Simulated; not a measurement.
# Simulated STM of Ni(100)-c(2x2)-Br, hollow site, part 3 of 4

Aim: Tersoff-Hamann images and vacuum spectra of Ni(100)-c(2x2)-Br, hollow site.

Plane-wave DFT, LDA, built-in PAW (the session's first sound run).

So far, work function, upper face (eV): step 2 (relaxation) 4.55.

### 3. Images and spectra (continued)

Level of this step: plane-wave DFT, LDA, built-in PAW; Tersoff-Hamann images.

Band density in the ca plane at fractional y = 0.000, with atoms of Ni and Br within 0.2 Å of it.

Values in Å⁻³, 5 rows by 16 columns, each cell a mean:
```
0.00 0.00 0.00 0.02 0.03 0.00 0.01 0.04 0.00 0.00 0.00 0.00 0.00 0.00 0.00 0.00
0.00 0.01 0.02 0.00 0.00 0.02 0.00 0.00 0.00 0.00 0.00 0.00 0.00 0.00 0.00 0.00
0.00 0.03 0.13 0.00 0.00 0.07 0.01 0.00 0.00 0.00 0.00 0.00 0.00 0.00 0.00 0.00
0.00 0.00 0.01 0.00 0.00 0.01 0.00 0.00 0.00 0.00 0.00 0.00 0.00 0.00 0.00 0.00
0.00 0.00 0.00 0.04 0.04 0.00 0.01 0.07 0.00 0.00 0.00 0.00 0.00 0.00 0.00 0.00
```
Columns run along c (16.0 Å, from fractional 0.27 to 0.93 of the cell), rows up along a (3.5 Å). Atoms in or near the plane, at fractional coordinates: Ni at (0.35, 0.50), Ni at (0.43, 0.00), Ni at (0.50, 0.50), Ni at (0.56, 0.00), Br at (0.63, 0.50).

Band density in the ca plane at fractional y = 0.000, with atoms of Ni and Br within 0.2 Å of it.

Ten steps, logarithmic in the rise over the least value, from '0' (0.0 Å⁻³) to '9' (2.6 Å⁻³), each cell a mean:
```
00000000147741000137851000000000000000000000
00001110012310000023320011000000000000000000
00012342100001232100000111100000000000000000
00124786200002576200001111100000000000000000
00125997300002687310001100100000000000000000
00113564100001354100000111100000000000000000
00011221001110111011110111100000000000000000
00000000125531000135541000000000000000000000
00000000158852000148961000000000000000000000
```
Columns run along c (16.0 Å, from fractional 0.27 to 0.93 of the cell), rows up along a (3.5 Å). Atoms in or near the plane, at fractional coordinates: Ni at (0.35, 0.50), Ni at (0.43, 0.00), Ni at (0.50, 0.50), Ni at (0.56, 0.00), Br at (0.63, 0.50).

By hand: a state at energy E under a flat barrier decays with κ = 0.512 √(barrier in eV) Å⁻¹. For the window at +0.05 V the mean barrier is 4.53 − (+0.03) = 4.51 eV, so κ = 1.09 Å⁻¹ for states at the zone centre; the fit gives 1.26 Å⁻¹. It is larger, as for states with momentum along the surface, which decay faster.

Over the biases and setpoints the corrugation runs from 0.14 to 0.74 Å.

### 4. Another functional: hamiltonian.xc = "pbe"

This step: plane-wave DFT, PBE, built-in PAW; Tersoff-Hamann images, but for the change named below.

The geometry is kept and the functional is PBE; other changes against the main runs: but for the change named below files.

File input.yaml:

```yaml
crystal:
  lattice:
    - [3.52, 0.0, 0.0]
    - [0.0, 3.52, 0.0]
    - [0.0, 0.0, 24.0390179078]
  atoms:
    - { symbol: Ni, position: [0.0, 0.5, 0.3535918161], spin: 0.7 }
    - { symbol: Ni, position: [0.5, 0.0, 0.3535918161], spin: 0.7 }
    - { symbol: Ni, position: [0.0, 0.0, 0.4268061216], spin: 0.7 }
    - { symbol: Ni, position: [0.5, 0.5, 0.4268061216], spin: 0.7 }
    - { symbol: Ni, position: [0.0, 0.5, 0.4950128488], spin: 0.7 }
    - { symbol: Ni, position: [0.5, 0.0, 0.4957745121], spin: 0.7 }
    - { symbol: Ni, position: [0.0, 0.0, 0.5644654561], spin: 0.7 }
    - { symbol: Ni, position: [0.5, 0.5, 0.5644654561], spin: 0.7 }
    - { symbol: Br, position: [0.5, 0.0, 0.6330383414] }
magnetization:
  spin_polarized: true
kpoints:
  mp_grid: { grid: [18, 18, 1] }
hamiltonian:
  xc: pbe
scf:
  occupations: { method: fermi_dirac, width: 0.05 }
  convergence: { dr2_threshold: 1.0e-09 }
  n_extra_bands: 20
efield:
  axis: 3
  dipole_correction: true
  ramp_position: 0.97
  ramp_width: 0.06
output:
  band_densities: [{ e_range: [-0.4, 0] }, { e_range: [0, 0.4] }]
  write_potential: true
  write_density: true
  volumetric_format: npy
```

Run with:

```sh
$ dft run input.yaml --threads 4 --pin off --max-ram 12288MiB --backend cpu --events-out ev --progress --plain --runs-dir out
```

Numbers of over 12 decimals in the logs are rounded to 6 here.

Log:

```text
[...]
Crystal: 9 atoms, lattice volume = 297.853 Å³
Basis set: ecut = 420 eV, 5829 PW (Γ)
Bands: 96, of which v1, the nominal top of the filled ones, is band 76 counted from 1 (75 counted from 0)
Symmetry: 8 space group operations
k-points: 55 of 324
[...]
Starting moments: Σ|m| = 5.6 μB on 8 of 9 sites
[...]
SCF iter   1: F=—  HF=-49490.422312 eV  |F-HF|=—  |Δ(HF+E_count)|=         —  Δρ=2.77e-2 (↑1.89e-2 ↓2.77e-2)  dr2=2.18e1  dr2_m=7.78e-1  M=6.180 μB ∫|m|=6.467 μB  β_m=1.00  ethr=3.10e-3  p=0.000 e·Å  D=9.73e-7 V/Å  ΔV_dip=-0.00 eV  dr2_dipole=3.34e0  V_vac-E_F(+/−)=6.83/6.83 eV  ⟨swp⟩=10.5  Hψ=57378  notcnv=0  defer=479
[...]
SCF iter  19: F=-49498.992842 eV  HF=-49498.992842 eV  |F-HF|=7.28e-11  |Δ(HF+E_count)|=  1.96e-10  Δρ=1.44e-7 (↑6.89e-8 ↓1.44e-7)  dr2=2.05e-10  dr2_m=5.07e-12  M=5.576 μB ∫|m|=6.274 μB  ethr=1.00e-12  p=0.049 e·Å  D=2.99e-2 V/Å  ΔV_dip=-0.72 eV  dr2_dipole=1.19e-11  V_vac-E_F(+/−)=4.21/4.93 eV  ⟨swp⟩=13.6  Hψ=45387  notcnv=0
SCF 1 converged in 19 iterations: F = -49498.992842 eV  dr2 = 2.05e-10
[...]
SCF converged after 19 iterations
Magnetization: 5.5764 μB (78.2882 up, 72.7118 down)
Absolute magnetization: 6.2786 μB (∫|ρ↑−ρ↓|, with the PAW one-centre terms)
[...]
Per-site moments (μB) at R_I (Å): [(0.769668, 1.026719), (0.758160, 1.026719), (0.692733, 0.992229), (0.692733, 0.992229), (0.784135, 0.992229), (0.667999, 0.995508), (0.682293, 0.994707), (0.682293, 0.994707), (0.099005, 0.994707)]
Free energy (F): -49498.992842 eV
[...]
Internal energy: -49498.877403 eV  (E = F + TS)
E sigma→0 (E₀):  -49498.935123 eV
Entropy (-TS):   -0.115439 eV (-12.827 meV/atom)
Fermi energy:    3.076716 eV
Dipole field:    D = 0.029876 V/Å  (p = 0.049177 e·Å, saw-weighted, corrected)
Work function:   Φ+ = 4.2071 eV   Φ− = 4.9253 eV
[...]
--- Band table (eV; the first three rows and the last of 110) ---
  k-point 0 ↑: bands = [... 72 lower, 2.4294, 2.4793, 2.5519, 2.5519, 2.5642, 2.5700, 2.8961, 4.2974, ... 16 higher]
  k-point 1 ↑: bands = [... 72 lower, 2.4384, 2.4630, 2.5060, 2.5369, 2.5500, 2.5871, 2.8654, 4.3981, ... 16 higher]
  k-point 2 ↑: bands = [... 72 lower, 2.4065, 2.4349, 2.4437, 2.4996, 2.5942, 2.6841, 2.7880, 4.6634, ... 16 higher]
  k-point 54 ↓: bands = [... 72 lower, 3.2023, 3.2083, 3.2768, 3.2768, 3.6623, 3.8958, 3.8958, 4.3511, ... 16 higher]
--- Band densities, each state counted as filled ---
  window                                       electrons  max residual (eV)  cut levels
  e_range: [-0.4, 0]                 0.780864 + 4.601852             4.6e-6           0
  e_range: [0, 0.4]                  0.330247 + 4.929012             9.1e-6           0
```

Run time: 4.2 min. Hardware: 4 threads of Arm Neoverse V1, shared host; peak memory 3.2 GiB; 17 min of CPU time.

This step gave:

- energy at zero smearing: -49498.9351 eV
- total moment: 5.576 μB
- work function, upper face: 4.207 eV
- work function, lower face: 4.925 eV
- dipole along the normal: 0.04918 e·Å
- decay constant at -0.4 V: 1.164 Å⁻¹
- decay constant at +0.4 V: 1.123 Å⁻¹
- step between the vacuum levels: -0.7182 eV

Tip height over the top atom over a1 and a2. Constant current at the density 8.396e-05 e/Å^3, sample bias -0.4 V.

Ten even steps from '0' (1.97 Å) to '9' (2.74 Å):
```
566677889999999998877666
556677889999999998877665
555667888999999988876655
555667788899999888776655
445566778888888887766554
344456677888888877665444
333445667777777776654433
222344566677777666544322
112234456666666665443221
001223455566666555432210
000123445556665554432100
000123345555555554332100
000123445556665554432100
001223455566666555432210
112234456666666665443221
222344566677777666544322
333445667777777776654433
344456677888888877665444
445566778888888887766554
555667788899999888776655
555667888999999988876655
556677889999999998877665
566677889999999998877666
566677889999999998877666
```
Columns: a1 from 0 to 0.958; rows upwards: a2 from 0 to 0.958.

Tip height over the top atom over a1 and a2. Constant current at the density 8.862e-05 e/Å^3, sample bias -0.4 V, tip polarisation 0.4 along the up spin.

Values in Å, 12 rows by 16 columns, each cell a mean:
```
2.40 2.43 2.50 2.56 2.64 2.69 2.73 2.75 2.76 2.75 2.71 2.68 2.61 2.55 2.47 2.42
2.35 2.38 2.45 2.52 2.60 2.65 2.69 2.71 2.72 2.71 2.68 2.64 2.57 2.50 2.42 2.37
2.26 2.30 2.37 2.45 2.53 2.58 2.62 2.65 2.65 2.64 2.61 2.57 2.50 2.43 2.34 2.28
2.15 2.18 2.27 2.34 2.43 2.48 2.53 2.56 2.56 2.55 2.52 2.47 2.40 2.32 2.23 2.17
2.01 2.05 2.15 2.23 2.32 2.38 2.44 2.46 2.47 2.46 2.42 2.37 2.29 2.21 2.11 2.04
1.93 1.97 2.07 2.16 2.26 2.32 2.38 2.40 2.41 2.40 2.36 2.31 2.22 2.14 2.03 1.95
1.96 2.00 2.10 2.19 2.28 2.34 2.40 2.42 2.43 2.42 2.38 2.33 2.25 2.16 2.06 1.99
2.08 2.12 2.21 2.29 2.38 2.43 2.48 2.51 2.51 2.50 2.47 2.42 2.34 2.27 2.17 2.10
2.21 2.24 2.32 2.40 2.48 2.53 2.58 2.60 2.61 2.60 2.57 2.52 2.45 2.38 2.29 2.23
2.31 2.34 2.42 2.49 2.56 2.62 2.66 2.68 2.69 2.68 2.65 2.60 2.54 2.47 2.38 2.33
2.38 2.41 2.48 2.55 2.62 2.67 2.71 2.73 2.74 2.73 2.70 2.66 2.59 2.53 2.45 2.40
2.41 2.44 2.51 2.57 2.65 2.69 2.74 2.76 2.76 2.75 2.72 2.68 2.62 2.55 2.47 2.42
```
Columns: a1 from 0 to 0.958; rows upwards: a2 from 0 to 0.958.

Tip height over the top atom over a1 and a2. Constant current at the density 1.293e-04 e/Å^3, sample bias +0.4 V.

Values in Å, 12 rows by 16 columns, each cell a mean:
```
2.45 2.47 2.52 2.56 2.61 2.64 2.67 2.68 2.68 2.68 2.66 2.63 2.59 2.55 2.50 2.46
2.42 2.44 2.48 2.53 2.58 2.61 2.64 2.65 2.66 2.65 2.63 2.60 2.56 2.52 2.46 2.43
2.35 2.37 2.42 2.47 2.53 2.56 2.60 2.61 2.62 2.61 2.58 2.56 2.51 2.46 2.40 2.37
2.26 2.29 2.35 2.40 2.46 2.50 2.54 2.55 2.56 2.55 2.52 2.49 2.44 2.39 2.32 2.28
2.17 2.20 2.26 2.32 2.39 2.43 2.47 2.49 2.50 2.49 2.46 2.42 2.36 2.31 2.23 2.19
2.11 2.14 2.21 2.27 2.35 2.39 2.44 2.46 2.46 2.45 2.42 2.38 2.32 2.26 2.18 2.13
2.13 2.16 2.23 2.29 2.36 2.41 2.45 2.47 2.48 2.47 2.44 2.40 2.34 2.28 2.20 2.15
2.22 2.24 2.30 2.36 2.42 2.47 2.50 2.52 2.53 2.52 2.49 2.46 2.40 2.34 2.28 2.23
2.31 2.33 2.39 2.44 2.50 2.53 2.57 2.58 2.59 2.58 2.56 2.53 2.47 2.42 2.36 2.32
2.39 2.41 2.46 2.50 2.56 2.59 2.62 2.64 2.64 2.63 2.61 2.58 2.53 2.49 2.43 2.40
2.44 2.46 2.50 2.54 2.59 2.63 2.66 2.67 2.67 2.67 2.65 2.62 2.58 2.53 2.48 2.45
2.46 2.48 2.52 2.56 2.61 2.64 2.67 2.68 2.69 2.68 2.66 2.64 2.59 2.55 2.50 2.47
```
Columns: a1 from 0 to 0.958; rows upwards: a2 from 0 to 0.958.

Tip height over the top atom over a1 and a2. Constant current at the density 1.028e-04 e/Å^3, sample bias +0.4 V, tip polarisation 0.4 along the up spin.

Ten even steps from '0' (2.11 Å) to '9' (2.70 Å):
```
556677889999999998877665
556677889999999998877665
555667788999999988776655
455567788899999888776555
444566778888888887766544
334456677788888777665443
333445667777777776654433
222344566677777666544322
112234455666666655443221
001223445566666554432210
000123345555655554332100
000123344555555544332100
000123345555655554332100
001223445566666554432210
112234455666666655443221
222344566677777666544322
333445667777777776654433
334456677788888777665443
444566778888888887766544
455567788899999888776555
555667788999999988776655
556677889999999998877665
556677889999999998877665
566677889999999998877666
```
Columns: a1 from 0 to 0.958; rows upwards: a2 from 0 to 0.958.

Site moment by atom:

| atom | site moment (μB) |
| --- | --- |
| Ni1 | 0.770 |
| Ni2 | 0.758 |
| Ni3 | 0.693 |
| Ni4 | 0.693 |
| Ni5 | 0.784 |
| Ni6 | 0.668 |
| Ni7 | 0.682 |
| Ni8 | 0.682 |
| Br9 | 0.099 |

The work function comes to 4.21 eV, -0.32 eV from the first level.

### 5. Another functional: hamiltonian.xc = "rpbe"

This step: plane-wave DFT, RPBE, built-in PAW; Tersoff-Hamann images, but for the change named below.

The geometry is kept and the functional is RPBE; other changes against the main runs: but for the change named below files.

input.yaml: that of step 4 with these lines changed.

```diff
@@ -20,3 +20,3 @@
 hamiltonian:
-  xc: pbe
+  xc: rpbe
 scf:
```

Log:

```text
[...]
Crystal: 9 atoms, lattice volume = 297.853 Å³
Basis set: ecut = 420 eV, 5829 PW (Γ)
Bands: 96, of which v1, the nominal top of the filled ones, is band 76 counted from 1 (75 counted from 0)
Symmetry: 8 space group operations
k-points: 55 of 324
[...]
Starting moments: Σ|m| = 5.6 μB on 8 of 9 sites
[...]
SCF iter   1: F=—  HF=-49536.607512 eV  |F-HF|=—  |Δ(HF+E_count)|=         —  Δρ=2.59e-2 (↑2.04e-2 ↓2.59e-2)  dr2=2.12e1  dr2_m=8.22e-1  M=6.226 μB ∫|m|=6.522 μB  β_m=1.00  ethr=3.10e-3  p=0.000 e·Å  D=9.73e-7 V/Å  ΔV_dip=-0.00 eV  dr2_dipole=3.12e0  V_vac-E_F(+/−)=6.75/6.75 eV  ⟨swp⟩=10.5  Hψ=56618  notcnv=0  defer=519
[...]
SCF iter  19: F=-49545.456789 eV  HF=-49545.456789 eV  |F-HF|=1.02e-10  |Δ(HF+E_count)|=  2.62e-10  Δρ=1.61e-7 (↑3.63e-8 ↓1.61e-7)  dr2=1.48e-10  dr2_m=1.16e-11  M=5.624 μB ∫|m|=6.396 μB  ethr=1.00e-12  p=0.045 e·Å  D=2.74e-2 V/Å  ΔV_dip=-0.66 eV  dr2_dipole=1.64e-11  V_vac-E_F(+/−)=4.10/4.75 eV  ⟨swp⟩=2.1  Hψ=27823  notcnv=0
SCF 1 converged in 19 iterations: F = -49545.456789 eV  dr2 = 1.48e-10
[...]
SCF converged after 19 iterations
Magnetization: 5.6245 μB (78.3122 up, 72.6878 down)
Absolute magnetization: 6.4016 μB (∫|ρ↑−ρ↓|, with the PAW one-centre terms)
[...]
Per-site moments (μB) at R_I (Å): [(0.779845, 1.026719), (0.763760, 1.026719), (0.702758, 0.992229), (0.702758, 0.992229), (0.793359, 0.992229), (0.679100, 0.995508), (0.693839, 0.994707), (0.693839, 0.994707), (0.099894, 0.994707)]
Free energy (F): -49545.456789 eV
[...]
Internal energy: -49545.343132 eV  (E = F + TS)
E sigma→0 (E₀):  -49545.399960 eV
Entropy (-TS):   -0.113657 eV (-12.629 meV/atom)
Fermi energy:    3.220064 eV
Dipole field:    D = 0.027391 V/Å  (p = 0.045086 e·Å, saw-weighted, corrected)
Work function:   Φ+ = 4.0951 eV   Φ− = 4.7536 eV
[...]
--- Band table (eV; the first three rows and the last of 110) ---
  k-point 0 ↑: bands = [... 72 lower, 2.5522, 2.5986, 2.6642, 2.6642, 2.6811, 2.6853, 3.0163, 4.4493, ... 16 higher]
  k-point 1 ↑: bands = [... 72 lower, 2.5611, 2.5816, 2.6220, 2.6542, 2.6657, 2.7002, 2.9856, 4.5483, ... 16 higher]
  k-point 2 ↑: bands = [... 72 lower, 2.5263, 2.5536, 2.5603, 2.6156, 2.7063, 2.8156, 2.9074, 4.8098, ... 16 higher]
  k-point 54 ↓: bands = [... 72 lower, 3.3473, 3.3556, 3.4229, 3.4229, 3.7990, 4.0248, 4.0248, 4.4869, ... 16 higher]
--- Band densities, each state counted as filled ---
  window                                       electrons  max residual (eV)  cut levels
  e_range: [-0.4, 0]                 0.719136 + 4.589506             5.2e-6           0
  e_range: [0, 0.4]                  0.361111 + 4.929012             8.3e-6           0
```

It took 4.3 min on 4 threads; peak memory 3.2 GiB.

Numbers from this step:

| Item | Value |
| --- | --- |
| energy at zero smearing | -49545.4000 eV |
| total moment | 5.624 μB |
| work function, upper face | 4.095 eV |
| work function, lower face | 4.754 eV |
| dipole along the normal | 0.04509 e·Å |
| decay constant at -0.4 V | 1.147 Å⁻¹ |
| decay constant at +0.4 V | 1.105 Å⁻¹ |
| step between the vacuum levels | -0.6585 eV |

Tip height over the top atom over a1 and a2. Constant current at the density 8.626e-05 e/Å^3, sample bias -0.4 V.

Ten even steps from '0' (1.97 Å) to '9' (2.73 Å):
```
666678889999999998887666
556677889999999998877665
556677888999999988877665
555667788899999888776655
445566778888888887766554
444556677888888877665544
333455667778887776655433
223345566777777766554332
112334556666766665543321
011233455666666655433211
001123445556665554432110
000123445556665554432100
001123445556665554432110
011233455666666655433211
112334556666766665543321
223345566777777766554332
333455667778887776655433
444556677888888877665544
445566778888888887766554
555667788899999888776655
556677888999999988877665
556677889999999998877665
666678889999999998887666
666778889999999998887766
```
Columns: a1 from 0 to 0.958; rows upwards: a2 from 0 to 0.958.

Tip height over the top atom over a1 and a2. Constant current at the density 9.058e-05 e/Å^3, sample bias -0.4 V, tip polarisation 0.4 along the up spin.

Values in Å, 12 rows by 16 columns, each cell a mean:
```
2.40 2.43 2.50 2.56 2.64 2.68 2.73 2.75 2.75 2.74 2.71 2.67 2.61 2.55 2.47 2.42
2.35 2.38 2.46 2.52 2.60 2.65 2.69 2.71 2.72 2.71 2.68 2.64 2.57 2.51 2.42 2.37
2.27 2.30 2.38 2.45 2.53 2.58 2.62 2.65 2.65 2.64 2.61 2.57 2.50 2.43 2.34 2.29
2.15 2.19 2.27 2.35 2.43 2.49 2.54 2.56 2.56 2.55 2.52 2.47 2.40 2.33 2.23 2.17
2.01 2.05 2.15 2.24 2.33 2.39 2.44 2.46 2.47 2.46 2.42 2.37 2.29 2.21 2.11 2.04
1.92 1.97 2.07 2.16 2.26 2.33 2.38 2.41 2.41 2.40 2.36 2.31 2.23 2.14 2.03 1.95
1.96 2.00 2.10 2.19 2.29 2.35 2.40 2.43 2.43 2.42 2.38 2.33 2.25 2.17 2.06 1.98
2.08 2.12 2.21 2.29 2.38 2.44 2.49 2.51 2.52 2.51 2.47 2.42 2.35 2.27 2.17 2.11
2.21 2.25 2.33 2.40 2.48 2.54 2.58 2.60 2.61 2.60 2.57 2.52 2.45 2.38 2.29 2.23
2.32 2.35 2.42 2.49 2.57 2.62 2.66 2.68 2.69 2.68 2.65 2.60 2.54 2.47 2.39 2.34
2.38 2.41 2.48 2.55 2.62 2.67 2.71 2.73 2.74 2.73 2.70 2.66 2.59 2.53 2.45 2.40
2.41 2.44 2.51 2.57 2.64 2.69 2.73 2.75 2.76 2.75 2.72 2.68 2.62 2.56 2.48 2.43
```
Columns: a1 from 0 to 0.958; rows upwards: a2 from 0 to 0.958.

Tip height over the top atom over a1 and a2. Constant current at the density 1.389e-04 e/Å^3, sample bias +0.4 V.

Ten even steps from '_' (2.06 Å) to '@' (2.70 Å):
```
******####%%%%@@@@@@@@@@@@@@@@@@@@@@%%%%####****
++******####%%%%@@@@@@@@@@@@@@@@@@%%%%####******
++++****####%%%%@@@@@@@@@@@@@@@@@@%%%%####****++
++++++****####%%%%@@@@@@@@@@@@@@%%%%####****++++
====++++****####%%%%%%@@@@@@%%%%%%####****++++==
======++++****####%%%%%%%%%%%%%%####****++++====
------==++++****######%%%%%%######****++++==----
::::----==++++****##############****++++==----::
....::----==++++******######******++++==----::..
__....::----==++++**************++++==----::....
____....::--====++++**********++++====--::....__
______..::--====++++++******++++++====--::..____
____....::--====++++**********++++====--::....__
__....::----==++++**************++++==----::....
....::----==++++******######******++++==----::..
::::----==++++****##############****++++==----::
------==++++****######%%%%%%######****++++==----
======++++****####%%%%%%%%%%%%%%####****++++====
====++++****####%%%%%%@@@@@@%%%%%%####****++++==
++++++****####%%%%@@@@@@@@@@@@@@%%%%####****++++
++++****####%%%%@@@@@@@@@@@@@@@@@@%%%%####****++
++******####%%%%@@@@@@@@@@@@@@@@@@%%%%####******
******####%%%%@@@@@@@@@@@@@@@@@@@@@@%%%%####****
******####%%%%@@@@@@@@@@@@@@@@@@@@@@%%%%####****
```
Columns: a1 from 0 to 0.958; rows upwards: a2 from 0 to 0.958.

Tip height over the top atom over a1 and a2. Constant current at the density 1.116e-04 e/Å^3, sample bias +0.4 V, tip polarisation 0.4 along the up spin.

Values in Å, 12 rows by 16 columns, each cell a mean:
```
2.44 2.46 2.51 2.56 2.62 2.65 2.69 2.70 2.71 2.70 2.68 2.64 2.60 2.55 2.49 2.45
2.40 2.42 2.48 2.53 2.58 2.62 2.66 2.67 2.68 2.67 2.65 2.61 2.56 2.51 2.45 2.41
2.33 2.35 2.41 2.47 2.53 2.57 2.61 2.62 2.63 2.62 2.59 2.56 2.51 2.45 2.39 2.34
2.23 2.26 2.32 2.38 2.45 2.50 2.54 2.56 2.56 2.55 2.52 2.49 2.43 2.37 2.30 2.25
2.12 2.15 2.23 2.30 2.37 2.42 2.47 2.49 2.49 2.48 2.45 2.41 2.34 2.28 2.20 2.14
2.05 2.09 2.17 2.24 2.32 2.38 2.42 2.44 2.45 2.44 2.41 2.36 2.29 2.22 2.13 2.07
2.08 2.11 2.19 2.26 2.34 2.39 2.44 2.46 2.46 2.45 2.42 2.38 2.31 2.25 2.16 2.10
2.18 2.21 2.28 2.34 2.41 2.46 2.50 2.52 2.53 2.52 2.49 2.45 2.39 2.32 2.25 2.20
2.28 2.31 2.37 2.43 2.49 2.54 2.57 2.59 2.60 2.59 2.56 2.53 2.47 2.41 2.34 2.30
2.37 2.39 2.45 2.50 2.56 2.60 2.63 2.65 2.66 2.65 2.62 2.59 2.54 2.49 2.42 2.38
2.42 2.44 2.50 2.55 2.60 2.64 2.67 2.69 2.70 2.69 2.66 2.63 2.58 2.53 2.47 2.44
2.45 2.47 2.52 2.57 2.62 2.66 2.69 2.71 2.71 2.70 2.68 2.65 2.60 2.56 2.50 2.46
```
Columns: a1 from 0 to 0.958; rows upwards: a2 from 0 to 0.958.

The work function comes to 4.10 eV, -0.44 eV from the first level.

(Continued in part 4 of 4.)

[Logs are printed without paths, hosts, clocks, repeated set-up lines and the standing remarks that a program may print on its own settings, such as how far it seeks lower states.]

[Hosts, paths, dates, database ids (printed as entryN), source tags and the programs' standing remarks are cut or masked in the printed files.]
